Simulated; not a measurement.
# Stack of 1T-ZnBr2 under 2H-WSe2, shifted by a third of the diagonal in a perpendicular field, part 2 of 4

What dipole does a perpendicular field induce in the stack of 1T-ZnBr2 under 2H-WSe2, shifted by a third of the diagonal, and does the gap follow? A positive field points along +c.

Plane-wave DFT, RPBE-D3(BJ), built-in PAW (the session's first sound run).

So far. Step 2 (Relaxing the slab): The lattice constant a goes from 3.317 to 3.252 Å.

### 3. Single point, field 0

A sawtooth potential applies the field, turning back in the middle of the vacuum. With the dipole correction the typed value is the field outside the slab. The induced dipole is small, so the SCF threshold is tight.

The cell differs from the one that the last finished run ended in (c 43.234 → 27.219 Å).

Contents of input.yaml:

```yaml
crystal:
  lattice:
    - [3.2523508063, 0.0, 0.0]
    - [-1.6261754032, 2.8166184203, 0.0]
    - [0.0, 0.0, 27.2185130864]
  atoms:
    - { symbol: Br, position: [0.6666666667, 0.3333333333, 0.3306572983] }
    - { symbol: Zn, position: [0.0, 0.0, 0.3903310033] }
    - { symbol: Br, position: [0.3333333333, 0.6666666667, 0.4499300358] }
    - { symbol: Se, position: [0.6666666667, 0.3333333333, 0.5479670258] }
    - { symbol: W, position: [0.3333333333, 0.6666666667, 0.6086290533] }
    - { symbol: Se, position: [0.6666666667, 0.3333333333, 0.6693427017] }
kpoints:
  mp_grid: { grid: [18, 18, 1] }
  band_path:
    path: [[0, 0, 0], [0.5, 0, 0], [0.33333333, 0.33333333, 0], [0, 0, 0]]
    npoints: 16
hamiltonian:
  xc: rpbe
  dispersion: d3bj
scf:
  occupations: { method: fermi_dirac, width: 0.02585 }
  convergence: { dr2_threshold: 1.0e-10 }
efield:
  axis: 3
  dipole_correction: true
  ramp_position: 0.97
  ramp_width: 0.06
  amplitude: 0
output:
  dos: { projected: true, e_range: [-6, 5] }
  bader: true
  write_potential: true
  write_density: true
  volumetric_format: npy
  elf: true
```

The run is started by

```bash
$ dft run input.yaml --threads 4 --pin off --max-ram 6144MiB --backend cpu --events-out ev --progress --plain --runs-dir out
```

Numbers of over 12 decimals in the logs are rounded to 6 here.

The log of the run:

```text
[...]
Crystal: 6 atoms, lattice volume = 249.339 Å³
Basis set: ecut = 420 eV, 4987 PW (Γ)
Bands: 44, of which v1, the nominal top of the filled ones, is band 36 counted from 1 (35 counted from 0)
Symmetry: 6 space group operations
[...]
k-points: 37 of 324 (time reversal used)
[...]
SCF iter   1: F=—  HF=-30264.910035 eV  |F-HF|=—  |Δ(HF+E_count)|=         —  Δρ=3.01e-3  dr2=6.31e-2  ethr=1.77e-3  p=0.005 e·Å  D=3.65e-3 V/Å  ΔV_dip=-0.10 eV  dr2_dipole=1.28e-2  V_vac-E_F(+/−)=4.17/4.26 eV  ⟨swp⟩=13.1  Hψ=9073  notcnv=0  defer=8
efield: sawtooth ramp at fractional position 0.9700 (set: `efield.ramp_position`, or a place that a band, a saddle search or an elastic batch's reference lends), width 0.0600; the density the first Hamiltonian is built on has a dipole p = 0.005 e·Å; the dipole correction subtracts the counter field D = 3.65e-3 V/Å, which shifts the + side's vacuum level by -0.10 eV against the − side's; the planar-averaged density in the ramp window peaks in size at 3.0e-5 e/Å³
[...]
SCF iter   2: F=—  HF=-30264.913490 eV  |F-HF|=—  |Δ(HF+E_count)|=   3.45e-3  Δρ=1.86e-3  dr2=2.97e-2  ethr=8.76e-5  p=-0.024 e·Å  D=-1.76e-2 V/Å  ΔV_dip=0.48 eV  dr2_dipole=6.91e-3  V_vac-E_F(+/−)=4.26/3.78 eV  ⟨swp⟩=3.2  Hψ=3001  notcnv=0  defer=109
[...]
SCF iter  14: F=-30264.913070 eV  HF=-30264.913070 eV  |F-HF|=7.28e-11  |Δ(HF+E_count)|=  1.82e-11  Δρ=8.13e-8  dr2=2.48e-11  ethr=1.00e-12  p=-0.012 e·Å  D=-8.83e-3 V/Å  ΔV_dip=0.24 eV  dr2_dipole=1.07e-12  V_vac-E_F(+/−)=4.16/3.91 eV  ⟨swp⟩=11.7  Hψ=5829  notcnv=0
SCF 1 converged in 14 iterations: F = -30264.913070 eV  dr2 = 2.48e-11
[...]
NSCF: frozen V_eff on 49 k-points
efield: sawtooth ramp at fractional position 0.9700 (kept from the solve that this one continues, or follows in the run), width 0.0600; the density the first Hamiltonian is built on has a dipole p = -0.012 e·Å; the dipole correction subtracts the counter field D = -8.83e-3 V/Å, which shifts the + side's vacuum level by +0.24 eV against the − side's; the planar-averaged density in the ramp window peaks in size at 1.6e-5 e/Å³
WARN: The output density's exchange-correlation potential varies sharply where the density is thin. Do not read a vacuum level from v_tot or v_xc, or from such a field of the output density. On a cell that repeats whose density bears no net charge and no dipole along the vacuum's axis use v_es (v_loc + v_h of the components); under efield.dipole_correction with no amplitude use v_es + v_field, which holds any externa [...]
SCF converged after 14 iterations
Free energy (F): -30264.913070 eV
[...]
Internal energy: -30264.913070 eV  (E = F + TS)
E sigma→0 (E₀):  -30264.913070 eV
Fermi energy:    3.411464 eV
Dipole field:    D = -0.008827 V/Å  (p = -0.012164 e·Å, saw-weighted, corrected)
Work function:   Φ+ = 4.1552 eV   Φ− = 3.9149 eV
Levels:          The Fermi level and band energies are counted from a zero that moves with the ramp; work functions are not
[...]
--- Band table (eV; the first three rows and the last of 37) ---
  k-point 0: bands = [... 32 lower, 1.6433, 2.0232, 2.0232, 2.3703, 5.6556, 5.6556, 5.8661, 5.8839, ... 4 higher]
  k-point 1: bands = [... 32 lower, 1.5771, 1.7847, 1.9910, 2.3907, 5.5010, 5.6209, 5.7347, 5.8288, ... 4 higher]
  k-point 2: bands = [... 32 lower, 1.3951, 1.5570, 1.8996, 2.3363, 5.1893, 5.3248, 5.6295, 5.9947, ... 4 higher]
  k-point 36: bands = [... 32 lower, -0.2930, 0.0932, 0.4042, 2.5375, 4.2840, 4.8949, 5.8599, 6.2076, ... 4 higher]
--- Bader charges: 6 sites ---
  site symbol  charge [e]  shift [e]
     0     Br     -0.4964     0.0003
     1     Zn      0.9864     0.0006
     2     Br     -0.4933     0.0003
     3     Se     -0.5450     0.0016
     4      W      1.0989     0.0031
     5     Se     -0.5506     0.0016
  estimated error of the sums over rays = 7.2e-4 e
```

Elapsed: 40 s, on 4 threads of Arm Neoverse V1, shared host; peak memory 0.87 GiB.

In the SCF lines HF is the Harris–Foulkes energy and dr2 the Hartree energy of the density residual, in eV; the loop may stop once dr2 is under the threshold and the program's other checks hold. Hψ counts applications of the Hamiltonian.

Numbers from this step:

* gap on the k-mesh: 1.746 eV
* dipole along the normal: -0.01216 e·Å
* gap along the path: 1.746 eV
* smallest direct gap along the path: 1.746 eV
* step between the vacuum levels: 0.2402 eV
* ionisation energy, upper face: 5.029 eV
* electron affinity, upper face: 3.283 eV
* ionisation energy, lower face: 4.789 eV
* gap, the smaller of path and mesh: 1.746 eV

Running mean over a fixed 2.7 Å (it still follows the layers) of the planar mean; the ramp of the sawtooth is left out. The electron's electrostatic potential energy less the Fermi level by z:

| z (Å) | electron's electrostatic potential energy less the Fermi level (eV) |
| --- | --- |
| 3.5 | 3.91 |
| 4.0 | 3.91 |
| 4.5 | 3.91 |
| 5.0 | 3.91 |
| 5.5 | 3.91 |
| 6.0 | 3.88 |
| 6.5 | 3.74 |
| 7.0 | 3.04 |
| 7.5 | 0.520 |
| 8.0 | -2.84 |
| 8.5 | -5.03 |
| 9.0 | -6.94 |
| 9.5 | -9.15 |
| 10.0 | -9.47 |
| 10.5 | -8.23 |
| 11.0 | -8.81 |
| 11.5 | -9.78 |
| 12.0 | -8.24 |
| 12.5 | -6.25 |
| 13.0 | -5.42 |
| 13.5 | -4.17 |
| 14.0 | -2.81 |
| 14.5 | -3.37 |
| 15.0 | -6.02 |
| 15.5 | -9.26 |
| 16.0 | -10.6 |
| 16.5 | -10.8 |
| 17.0 | -10.7 |
| 17.5 | -9.79 |
| 18.0 | -6.81 |
| 18.5 | -3.53 |
| 19.0 | -1.29 |
| 19.5 | 0.671 |
| 20.0 | 2.48 |
| 20.5 | 3.72 |
| 21.0 | 4.06 |
| 21.5 | 4.13 |
| 22.0 | 4.15 |
| 22.5 | 4.15 |
| 23.0 | 4.15 |
| 23.5 | 4.16 |
| 24.0 | 4.16 |

The density of states has structure finer than the step of the table below, so its rows give means over 0.25 eV, whole bins alone (the curve runs from -6 to 2.85 eV). Peaks (eV: height): -5.420: 12.3, -4.840: 12.1, -3.710: 7.22, -2.990: 7.94, -2.770: 9.29, 1.470: 7.97, 1.750: 11.2.

Table of density of states by energy, zero at the Fermi level of the run, which the smearing sets inside the gap; means over each step:

| energy (eV) | density of states (states/eV a cell) |
| --- | --- |
| -5.75 | 1.94 |
| -5.50 | 5.67 |
| -5.25 | 2.67 |
| -5.00 | 3.51 |
| -4.75 | 6.14 |
| -4.50 | 3.20 |
| -4.25 | 3.60 |
| -4.00 | 4.04 |
| -3.75 | 4.58 |
| -3.50 | 5.19 |
| -3.25 | 4.89 |
| -3.00 | 5.77 |
| -2.75 | 5.98 |
| -2.50 | 4.50 |
| -2.25 | 4.01 |
| -2.00 | 3.20 |
| -1.75 | 4.14 |
| -1.50 | 3.35 |
| -1.25 | 1.60 |
| -1.00 | 0.832 |
| -0.75 | 0.00152 |
| -0.50 | 0 |
| -0.25 | 0 |
| 0.00 | 0 |
| 0.25 | 0 |
| 0.50 | 0 |
| 0.75 | 0.00162 |
| 1.00 | 0.935 |
| 1.25 | 3.56 |
| 1.50 | 3.64 |
| 1.75 | 6.44 |
| 2.00 | 5.02 |
| 2.25 | 3.66 |
| 2.50 | 2.94 |

Projected DOS per atom over height of the atomic layer and energy from the Fermi level. Layers: Br Zn Br Se W Se from below.

Ten even steps from '_' (0.00 states/eV) to '@' (3.16 states/eV), each cell a mean:
```
__::__..--..
______..++..
__..__::@@::
__..__..**..
________--__
____________
____________
____________
____________
________..__
______..--__
..__..::==::
::__::....::
--__--::::::
--__--------
==__==::::::
--__--..::::
::__..::::::
--__::....::
--__--..::::
::__::::::::
..__....__..
```
Columns: height of the atomic layer (Å) from 9 to 18.2 (not evenly spaced); rows upwards: energy from the Fermi level (eV) from -5.96 to 2.86.

The electronic bands at the labelled points (eV, zero at the Fermi level of the run, which the smearing sets inside the gap):

| point | band 33 | band 34 | band 35 | band 36 | band 37 | band 38 | band 39 | band 40 |
| --- | --- | --- | --- | --- | --- | --- | --- | --- |
| Γ | -1.77 | -1.39 | -1.39 | -1.04 | 2.24 | 2.24 | 2.45 | 2.47 |
| halfway | -2.47 | -2.29 | -1.87 | -1.80 | 1.31 | 1.70 | 2.14 | 3.04 |
| M | -3.03 | -2.33 | -1.93 | -1.72 | 1.36 | 1.75 | 2.08 | 3.08 |
| halfway | -3.40 | -3.22 | -2.84 | -1.26 | 1.48 | 1.64 | 2.45 | 2.70 |
| K | -3.70 | -3.32 | -3.01 | -0.87 | 0.87 | 1.48 | 2.45 | 2.80 |
| halfway | -2.93 | -2.67 | -2.03 | -1.66 | 1.01 | 1.76 | 1.99 | 2.98 |
| Γ | -1.77 | -1.39 | -1.39 | -1.04 | 2.24 | 2.24 | 2.45 | 2.47 |

ELF in the ca plane at fractional y = 0.333, with atoms of Br and Se within 0.2 Å of it. It is the smooth field of the valence electrons, not physical close to the nuclei.

Values, 5 rows by 16 columns, each cell a mean:
```
0.75 0.71 0.58 0.14 0.33 0.20 0.62 0.69 0.47 0.40 0.68 0.81 0.48 0.05 0.00 0.00
0.81 0.13 0.63 0.09 0.05 0.08 0.76 0.36 0.48 0.43 0.37 0.82 0.67 0.11 0.00 0.00
0.75 0.70 0.59 0.14 0.33 0.20 0.63 0.69 0.47 0.41 0.68 0.81 0.49 0.05 0.00 0.00
0.25 0.45 0.24 0.22 0.74 0.56 0.20 0.44 0.27 0.26 0.44 0.32 0.08 0.01 0.00 0.00
0.22 0.42 0.22 0.22 0.75 0.57 0.18 0.41 0.25 0.24 0.41 0.29 0.06 0.00 0.00 0.00
```
Columns run along c (16.0 Å, from fractional 0.28 to 0.87 of the cell), rows up along a (3.3 Å). Atoms in or near the plane, at fractional coordinates: Br at (0.33, 0.67), Se at (0.55, 0.67), Se at (0.67, 0.67).

Valence density in the ca plane at fractional y = 0.333, with atoms of Br and Se within 0.2 Å of it. It is the smooth field of the valence electrons, not physical close to the nuclei.

Ten steps, logarithmic in the rise over the least value, from '0' (0 e/Å³) to '9' (32 e/Å³), each cell a mean:
```
01223211000111000113332111123321000000000000
01332321000000000136863111236863100000000000
02321221000000000148973111248973100000000000
01332321000000000136753111136752100000000000
01222211000111100012322111122321000000000000
00011111111122110001111122111110000000000000
00000001111222110000011122111000000000000000
00011111111122100001111122111110000000000000
```
Columns run along c (16.0 Å, from fractional 0.28 to 0.87 of the cell), rows up along a (3.3 Å). Atoms in or near the plane, at fractional coordinates: Br at (0.33, 0.67), Se at (0.55, 0.67), Se at (0.67, 0.67).

Electrostatic potential energy in the ca plane at fractional y = 0.333, with atoms of Br and Se within 0.2 Å of it. With pseudopotentials it is smooth inside the atoms' cores, unlike the true potential.

Ten even steps from '0' (-39 eV) to '9' (7 eV), each cell a mean:
```
99999998533788889999999865557888865558999999
99999995000278999999999756655888746655899999
99999984000068999999999657755898647765899999
99999996100278999999999755646888745656899999
99999998644788889888999875567877875568999999
99999999988887788877899998888656788899999999
99999999999987678767899999987645789999999999
99999999988887788878899998888766788889999999
```
Columns run along c (16.0 Å, from fractional 0.21 to 0.79 of the cell; values clipped at the 3rd and 97th percentile), rows up along a (3.3 Å). Atoms in or near the plane, at fractional coordinates: Br at (0.33, 0.67), Se at (0.55, 0.67), Se at (0.67, 0.67).

The gap is 1.75 eV, with the valence edge 5.03 eV and the conduction edge 3.28 eV under the upper vacuum level. Spin-orbit coupling, left out in this run, matters for the bands of elements this heavy.

### 4. Atoms held, field 0.1 V/Å

input.yaml, as its differences from that of step 3:

```diff
@@ -28,6 +28,4 @@
   ramp_width: 0.06
-  amplitude: 0
+  amplitude: 0.1
 output:
-  dos: { projected: true, e_range: [-6, 5] }
-  bader: true
   write_potential: true
@@ -35,2 +33 @@
   volumetric_format: npy
-  elf: true
```

The log of the run:

```text
[...]
Crystal: 6 atoms, lattice volume = 249.339 Å³
Basis set: ecut = 420 eV, 4987 PW (Γ)
Bands: 44, of which v1, the nominal top of the filled ones, is band 36 counted from 1 (35 counted from 0)
Symmetry: 6 space group operations
[...]
k-points: 37 of 324 (time reversal used)
[...]
k-point 0: bands = [... 32 lower, 1.6176, 1.9830, 1.9830, 2.4094, 5.6978, 5.6978, 5.7597, 5.9301, ... 4 higher]
  k-point 1: bands = [... 32 lower, 1.5508, 1.7524, 1.9513, 2.4268, 5.5225, 5.6613, 5.7744, 5.8774, ... 4 higher]
  k-point 2: bands = [... 32 lower, 1.3676, 1.5975, 1.8609, 2.3717, 5.2222, 5.3721, 5.6725, 6.0400, ... 4 higher]
  k-point 36: bands = [... 32 lower, -0.3008, 0.0849, 0.4193, 2.5807, 4.3278, 4.8943, 5.8710, 6.2470, ... 4 higher]
[key lines of the parts left out:]
SCF converged after 15 iterations
Free energy (F): -30264.914511 eV
Fermi energy:    3.454918 eV
Dipole field:    D = 0.029736 V/Å  (p = 0.040974 e·Å, saw-weighted, corrected)
```

Wall time 26 s (4 threads); peak memory 0.84 GiB.

The dipole is 0.0410 e·Å, 0.0531 e·Å from its value without field, and the gap 1.747 eV.

### 5. Single point, field -0.1 V/Å

input.yaml, as its differences from that of step 4:

```diff
@@ -28,3 +28,3 @@
   ramp_width: 0.06
-  amplitude: 0.1
+  amplitude: -0.1
 output:
```

The log of the run:

```text
[...]
Crystal: 6 atoms, lattice volume = 249.339 Å³
Basis set: ecut = 420 eV, 4987 PW (Γ)
Bands: 44, of which v1, the nominal top of the filled ones, is band 36 counted from 1 (35 counted from 0)
Symmetry: 6 space group operations
[...]
k-points: 37 of 324 (time reversal used)
[...]
k-point 0: bands = [... 32 lower, 1.6678, 2.0643, 2.0643, 2.3306, 5.6124, 5.6124, 5.8372, 5.8372, ... 4 higher]
  k-point 1: bands = [... 32 lower, 1.6022, 1.8205, 2.0315, 2.3545, 5.4698, 5.5757, 5.6940, 5.7796, ... 4 higher]
  k-point 2: bands = [... 32 lower, 1.4215, 1.5174, 1.9388, 2.3009, 5.1506, 5.2782, 5.5855, 5.9488, ... 4 higher]
  k-point 36: bands = [... 32 lower, -0.2891, 0.1023, 0.3933, 2.4935, 4.2394, 4.8916, 5.8510, 6.1669, ... 4 higher]
[key lines of the parts left out:]
SCF converged after 15 iterations
Free energy (F): -30264.916944 eV
Fermi energy:    3.367223 eV
Dipole field:    D = -0.047396 V/Å  (p = -0.065309 e·Å, saw-weighted, corrected)
```

Wall time 26 s (4 threads); peak memory 0.83 GiB.

The dipole is -0.0653 e·Å, -0.0531 e·Å from its value without field, and the gap 1.746 eV.

### 6. Single point, field 0.5 V/Å

input.yaml, as its differences from that of step 5:

```diff
@@ -28,3 +28,3 @@
   ramp_width: 0.06
-  amplitude: -0.1
+  amplitude: 0.5
 output:
```

The log of the run:

```text
[...]
Crystal: 6 atoms, lattice volume = 249.339 Å³
Basis set: ecut = 420 eV, 4987 PW (Γ)
Bands: 44, of which v1, the nominal top of the filled ones, is band 36 counted from 1 (35 counted from 0)
Symmetry: 6 space group operations
[...]
k-points: 37 of 324 (time reversal used)
[...]
k-point 0: bands = [... 32 lower, 1.5491, 1.8360, 1.8360, 2.5598, 4.9703, 5.7655, 5.8559, 5.8559, ... 4 higher]
  k-point 1: bands = [... 32 lower, 1.5096, 1.7194, 1.8043, 2.5686, 5.0275, 5.6567, 5.8336, 5.9232, ... 4 higher]
  k-point 2: bands = [... 32 lower, 1.2710, 1.7143, 1.7582, 2.5107, 5.1457, 5.4537, 5.5654, 5.8345, ... 4 higher]
  k-point 36: bands = [... 32 lower, -0.3551, 0.0632, 0.5092, 2.7442, 4.4942, 4.8565, 5.9331, 6.3904, ... 4 higher]
[key lines of the parts left out:]
SCF converged after 15 iterations
Free energy (F): -30264.973420 eV
Fermi energy:    3.619334 eV
Dipole field:    D = 0.184085 V/Å  (p = 0.253657 e·Å, saw-weighted, corrected)
```

Run time: 27 s. Hardware: 4 threads; peak memory 0.84 GiB.

The dipole is 0.254 e·Å, 0.266 e·Å from its value without field, and the gap 1.750 eV.

### 7. Single point, field -0.3 V/Å

input.yaml, as its differences from that of step 6:

```diff
@@ -28,4 +28,6 @@
   ramp_width: 0.06
-  amplitude: 0.5
+  amplitude: -0.3
 output:
+  dos: { projected: true, e_range: [-6, 5] }
+  bader: true
   write_potential: true
@@ -33 +35,2 @@
   volumetric_format: npy
+  elf: true
```

The log of the run:

```text
[...]
Crystal: 6 atoms, lattice volume = 249.339 Å³
Basis set: ecut = 420 eV, 4987 PW (Γ)
Bands: 44, of which v1, the nominal top of the filled ones, is band 36 counted from 1 (35 counted from 0)
Symmetry: 6 space group operations
[...]
k-points: 37 of 324 (time reversal used)
[...]
k-point 36: bands = [... 32 lower, -0.2946, 0.1228, 0.3849, 2.4030, 4.1480, 4.8733, 5.8397, 6.0820, ... 4 higher]
--- Bader charges: 6 sites ---
  site symbol  charge [e]  shift [e]
     0     Br     -0.4862     0.0003
     1     Zn      0.9869     0.0006
     2     Br     -0.4971     0.0003
     3     Se     -0.5369     0.0015
     4      W      1.0986     0.0031
     5     Se     -0.5653     0.0016
  estimated error of the sums over rays = 7.7e-4 e
[key lines of the parts left out:]
SCF converged after 15 iterations
Free energy (F): -30264.940640 eV
Fermi energy:    3.276519 eV
Dipole field:    D = -0.124592 V/Å  (p = -0.171680 e·Å, saw-weighted, corrected)
```

It took 41 s on 4 threads; peak memory 0.86 GiB; 2.7 min of CPU time.

The dipole is -0.172 e·Å, -0.160 e·Å from its value without field, and the gap 1.745 eV.

### 8. Response, atoms held

This step: plane-wave DFT, RPBE-D3(BJ), built-in PAW; response to a field along the normal, atoms held.

The dipoles give the slope, and the difference of two potentials shows where the field is screened.

Numbers from this step:

- equivalent conductor thickness p/(ε₀AE): 10.50 Å
- distance between the outer atoms: 9.219 Å

Table of dipole of the cell by applied field:

| applied field (V/Å) | dipole of the cell (e·Å) |
| --- | --- |
| -0.300 | -0.172 |
| -0.100 | -0.0653 |
| 0.000 | -0.0122 |
| 0.100 | 0.0410 |
| 0.500 | 0.254 |

Local field over the applied field, running mean. From the potentials at -0.1 and 0.1 V/Å; running mean over 2.5 Å. Table of local field over applied field by z:

z (Å), local field over applied field and a bar:
```
        5      0.997 ##############################
        6      0.972 #############################
        7      0.815 ########################
        8      0.470 #############
        9      0.173 ####
       10      0.127 ###
       11      0.126 ###
       12      0.118 ##
       13      0.195 #####
       14      0.209 #####
       15      0.104 ##
       16      0.043 
       17      0.041 
       18      0.105 ##
       19      0.370 ##########
       20      0.714 #####################
       21      0.937 ############################
       22      0.990 ##############################
       23      0.999 ##############################
```

Electrons, planar mean, per unit field. The induced electron density by z:

| z (Å) | induced electron density (e/Å³ per V/Å) |
| --- | --- |
| 4.5 | 3.4e-6 |
| 5.0 | 1.2e-5 |
| 5.5 | 4.0e-5 |
| 6.0 | 1.3e-4 |
| 6.5 | 3.7e-4 |
| 7.0 | 9.9e-4 |
| 7.5 | 0.00247 |
| 8.0 | 0.00399 |
| 8.5 | 0.00206 |
| 9.0 | 5.2e-4 |
| 9.5 | -1.7e-4 |
| 10.0 | -0.00161 |
| 10.5 | -1.5e-4 |
| 11.0 | 0.00103 |
| 11.5 | 0.00121 |
| 12.0 | -2.8e-4 |
| 12.5 | -8.9e-4 |
| 13.0 | -0.00216 |
| 13.5 | -4.5e-4 |
| 14.0 | 0.00184 |
| 14.5 | 0.00130 |
| 15.0 | 5.6e-4 |
| 15.5 | 1.3e-4 |
| 16.0 | -3.3e-4 |
| 16.5 | -2.7e-4 |
| 17.0 | 4.5e-4 |
| 17.5 | 1.8e-4 |
| 18.0 | -7.4e-4 |
| 18.5 | -9.8e-4 |
| 19.0 | -0.00286 |
| 19.5 | -0.00330 |
| 20.0 | -0.00177 |
| 20.5 | -7.5e-4 |
| 21.0 | -3.2e-4 |
| 21.5 | -1.2e-4 |
| 22.0 | -4.4e-5 |
| 22.5 | -1.5e-5 |
| 23.0 | -5.0e-6 |

The smaller of the gaps on the path and on the k-mesh, counted as 0 under 0.03 eV. The gap by applied field:

| applied field (V/Å) | gap (eV) |
| --- | --- |
| -0.300 | 1.74 |
| -0.100 | 1.75 |
| 0.000 | 1.75 |
| 0.100 | 1.75 |
| 0.500 | 1.75 |

By hand: between -0.1 and 0.1 V/Å the dipole changes by 0.1063 e·Å, a slope of 0.5314 e·Å²/V. A perfect conductor of thickness t has p = ε₀AEt, so t = 180.95 × 0.5314 / 9.161 = 10.50 Å (e/ε₀ = 180.95 V·Å, A in Å²).

The induced dipole is that of a conductor 10.50 Å thick.

[end of part 2 of 4]

[Logs are printed without paths, hosts, clocks, repeated set-up lines and the standing remarks that a program may print on its own settings, such as how far it seeks lower states.]

[Hosts, paths, dates, database ids (printed as entryN), source tags and the programs' standing remarks are cut or masked in the printed files.]

[Maps of the electrostatic potential energy from the program leave out the sawtooth potential of an applied field or a dipole correction, so their vacuum need not be flat; planar profiles and work functions include it.]

[The density of states shown here was stored with 400 of the rows of the run's finer table, so its peaks can read low, often by over a quarter, or be missed, and its means over a window can be off by a tenth or more.]
